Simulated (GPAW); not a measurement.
# Work function of 1T-TaSTe monolayer at several levels, part 3 of 3

Wanted: work functions and dipole of 1T-TaSTe monolayer, with the cost of each level.

GPAW 26.7.0; GPAW, PAW setups; layer in a repeated cell with vacuum, relaxation of atoms and in-plane cell (the session's first sound run).

So far, upper work function (eV): step 3 (plane waves, PBE) 5.03; step 6 (GPAW, PAW setups) 5.35; step 7 (LDA) 5.28; step 8 (revPBE) 4.94; step 9 (mode fd, grid spacing 0.18 Å, PBE, GPAW) 5.03.

### Step 10. Atomic orbitals: mode = "lcao"

Atom-centred orbitals end a few angstrom from the surface, which tests how much the density's tail matters.

run.py reads:

```python
import json
import numpy as np
from ase import Atoms
from gpaw import GPAW

slab = Atoms(
    ['Te', 'Ta', 'S'],
    positions=[
        [1.76585, 1.01952, 9.00000],
        [-0.00000, -0.00000, 10.94089],
        [-0.00000, 2.03903, 12.35028]],
    cell=[[3.53171, -0.0, 0.0], [-1.76585, 3.05856, 0.0], [0.0, 0.0, 21.3503]],
    pbc=[True, True, False])

slab.calc = GPAW(mode='lcao', basis='dzp', h=0.18, xc='PBE', kpts={'size': (9, 9, 1), 'gamma': True},
                 occupations={'name': 'fermi-dirac', 'width': 0.05}, nbands='120%',
                 convergence={'density': 1e-05}, maxiter=200,
                 poissonsolver={'dipolelayer': 'xy'},
                 symmetry={'tolerance': 1e-3}, txt='slab.txt')
result = {}
energy = slab.get_potential_energy()
fermi = slab.calc.get_fermi_level()
v = slab.calc.get_electrostatic_potential().mean((0, 1)) - fermi
n = slab.calc.get_pseudo_density().mean((0, 1))
L = slab.cell[2, 2]
z = np.arange(len(v)) * L / len(v)
low, high = slab.positions[:, 2].min(), slab.positions[:, 2].max()
below, above = np.interp([low - 6.8, high + 6.8], z, v)
slopes = [np.interp(x, z, np.gradient(v, z)) for x in (low - 6.8, high + 6.8)]
eps = np.array([[slab.calc.get_eigenvalues(k, s) for k in range(len(slab.calc.get_ibz_k_points()))]
                for s in range(slab.calc.get_number_of_spins())]) - fermi
top, bottom = eps[eps < 0].max(), eps[eps > 0].min()
dipole = slab.get_dipole_moment()[2]
print(f'energy {energy:.4f} eV, Fermi level {fermi:.4f} eV, dipole {dipole:.5f} e A')
print(f'potential 6.8 A off the faces, from the Fermi level: lower {below:.4f} eV, upper {above:.4f} eV')
print(f'slope of the potential there: lower {slopes[0]:.5f}, upper {slopes[1]:.5f} eV/A')
print(f'nearest levels on the mesh: {top:.4f} and {bottom:.4f} eV')
print('magnetic moment', round(slab.get_magnetic_moment(), 3))
result.update(energy=energy, fermi=fermi, dipole=dipole, below=below, above=above, slopes=slopes, edges=[top, bottom],
              z=z.tolist(), v=v.tolist(), n=n.tolist(), positions=slab.positions.tolist(),
              forces=slab.get_forces(apply_constraint=False).tolist(), moments=slab.get_magnetic_moments().tolist())
json.dump(result, open('result.json', 'w'))
```

The run is started by

```bash
OMP_NUM_THREADS=1 OPENBLAS_NUM_THREADS=1 python run.py
```

Wall time 43 s (1 thread of Arm Neoverse V2, shared host); peak memory 0.27 GiB.

Numbers from this step:

```
dipole along the normal                    : -0.06081 e·Å
levels nearest the Fermi level on the mesh : -0.02327, 0.09284 eV from the Fermi level
upper work function                        : 5.067 eV
lower work function                        : 4.048 eV
```

The electrostatic potential energy of an electron (without an applied field's), less the Fermi level, planar mean by z:

```
z (Å)  electrostatic potential energy of an electron (without an applied field's), less the Fermi level, planar mean (eV)
  0.0                                                                                                                4.56
  0.5                                                                                                                4.05
  1.0                                                                                                                4.05
  1.5                                                                                                                4.05
  2.0                                                                                                                4.05
  2.5                                                                                                                4.05
  3.0                                                                                                                4.05
  3.5                                                                                                                4.05
  4.0                                                                                                                4.05
  4.5                                                                                                                4.05
  5.0                                                                                                                4.05
  5.5                                                                                                                4.05
  6.0                                                                                                                4.05
  6.5                                                                                                                4.03
  7.0                                                                                                                3.91
  7.5                                                                                                                3.24
  8.0                                                                                                               0.319
  8.5                                                                                                               -9.59
  9.0                                                                                                               -21.1
  9.5                                                                                                               -10.5
 10.0                                                                                                               -4.40
 10.5                                                                                                               -11.7
 11.0                                                                                                               -18.7
 11.5                                                                                                               -9.97
 12.0                                                                                                               -10.2
 12.5                                                                                                               -13.0
 13.0                                                                                                              -0.156
 13.5                                                                                                                4.02
 14.0                                                                                                                4.88
 14.5                                                                                                                5.04
 15.0                                                                                                                5.06
 15.5                                                                                                                5.07
 16.0                                                                                                                5.07
 16.5                                                                                                                5.07
 17.0                                                                                                                5.07
 17.5                                                                                                                5.07
 18.0                                                                                                                5.07
 18.5                                                                                                                5.07
 19.0                                                                                                                5.07
 19.5                                                                                                                5.07
 20.0                                                                                                                5.07
 20.5                                                                                                                5.07
 21.0                                                                                                                5.07
```

The upper face's work function is 5.067 eV, against 5.031 eV in the first plane-wave PBE run at this geometry.

### Step 11. The ladder

Times are for 1 thread of Arm Neoverse V2, shared host. The series side by side:

```
no.         run  upper work function (eV)  lower work function (eV)  time  memory (GiB)
  1          pw                     5.031                     4.201  27 s           0.2
  2        RPBE                     4.940                     4.084  28 s           0.2
  3  optPBE vdW                     5.239                     4.404  40 s          0.37
  4     vdW DF2                     5.346                     4.505  37 s          0.37
  5         LDA                     5.277                     4.503  28 s          0.19
  6      revPBE                     4.938                     4.091  30 s           0.2
  7          fd                     5.032                     4.204  59 s          0.38
  8        lcao                     5.067                     4.048  43 s          0.27
```

### Step 12. Side by side

Results and costs are gathered.

This step: comparison of work functions, dipole and cost (GPAW 26.7.0).

Ladder, by row:

```
      step  code  work function, upper (eV)  work function, lower (eV)  dipole (e Å)  wall time (s)  peak memory (GiB)  threads
        pw  GPAW                      5.031                      4.201      -0.04988          27.14                0.2        1
      RPBE  GPAW                       4.94                      4.084      -0.05142          27.51                0.2        1
optPBE-vdW  GPAW                      5.239                      4.404      -0.05017          39.66               0.37        1
   vdW-DF2  GPAW                      5.346                      4.505      -0.05054          37.32               0.37        1
       LDA  GPAW                      5.277                      4.503      -0.04656          27.63               0.19        1
    revPBE  GPAW                      4.938                      4.091      -0.05092          29.68                0.2        1
        fd  GPAW                      5.032                      4.204      -0.04942          58.57               0.38        1
      lcao  GPAW                      5.067                      4.048      -0.06081          43.13               0.27        1
```

### Step 13. A changed run

One more run, with changed settings.

This step: GPAW, PAW setups; slab in vacuum (GPAW 26.7.0).

Edit run.py of step 10 so:

```diff
@@ -14,5 +14,5 @@
 
-slab.calc = GPAW(mode='lcao', basis='dzp', h=0.18, xc='PBE', kpts={'size': (9, 9, 1), 'gamma': True},
-                 occupations={'name': 'fermi-dirac', 'width': 0.05}, nbands='120%',
-                 convergence={'density': 1e-05}, maxiter=200,
+slab.calc = GPAW(mode='fd', h=0.4, xc='PBE', kpts={'size': (9, 9, 1), 'gamma': True},
+                 occupations={'name': 'fermi-dirac', 'width': 0.05}, nbands='160%',
+                 convergence={'density': 1e-05}, maxiter=50,
                  poissonsolver={'dipolelayer': 'xy'},
```

Run time: 10 s. Hardware: 1 thread; peak memory 0.14 GiB.

The run finished. A setting was moved off its sound value on purpose, so it serves as a test and not as the result.

The fault put into the input: a grid far too coarse (mode = "fd" and h = 0.4).

Side by side:

```
                     quantity   this run  sound run  difference
dipole along the normal (e·Å)  -0.048557  -0.049877     0.00132
     upper work function (eV)     5.1278     5.0313      0.0965
     lower work function (eV)     4.3143     4.2010       0.113
```

One result that differs is the lower work function, 4.31 eV against 4.20 eV.

### Step 14. Outcome

```yaml
work_function_upper_and_lower_face: 5.031 and 4.201 eV
dipole_along_the_normal: -0.0499 e Å
```

What this shows: With plane waves and PBE the work function is 5.03 eV on the upper face and 4.20 eV on the lower. The two faces differ by 0.83 eV, the step that the slab's dipole makes (e p/(ε0 A) gives 0.84 eV), so the dipole layer is needed. Over the sound runs of the table the upper face's work function spans 4.938 (revPBE) to 5.346 eV (vdW-DF2). The starting lattice was a guess from atomic radii; the relaxation moved it by -6 %. The relaxation of atoms and cell ran in a fully periodic cell without the dipole layer, so the atoms of this polar layer felt a small spurious field. The cell holds an odd number of electrons, so without spin polarisation it must come out metallic and without a moment, whatever its true state. The layer's cell and atoms come from the relaxation; spin-orbit coupling and temperature are left out.

[Logs are printed without paths, hosts, clocks, repeated set-up lines and the standing remarks that a program may print on its own settings, such as how far it seeks lower states.]

[Hosts, paths, dates, database ids (printed as entryN), source tags and the programs' standing remarks are cut or masked in the printed files.]
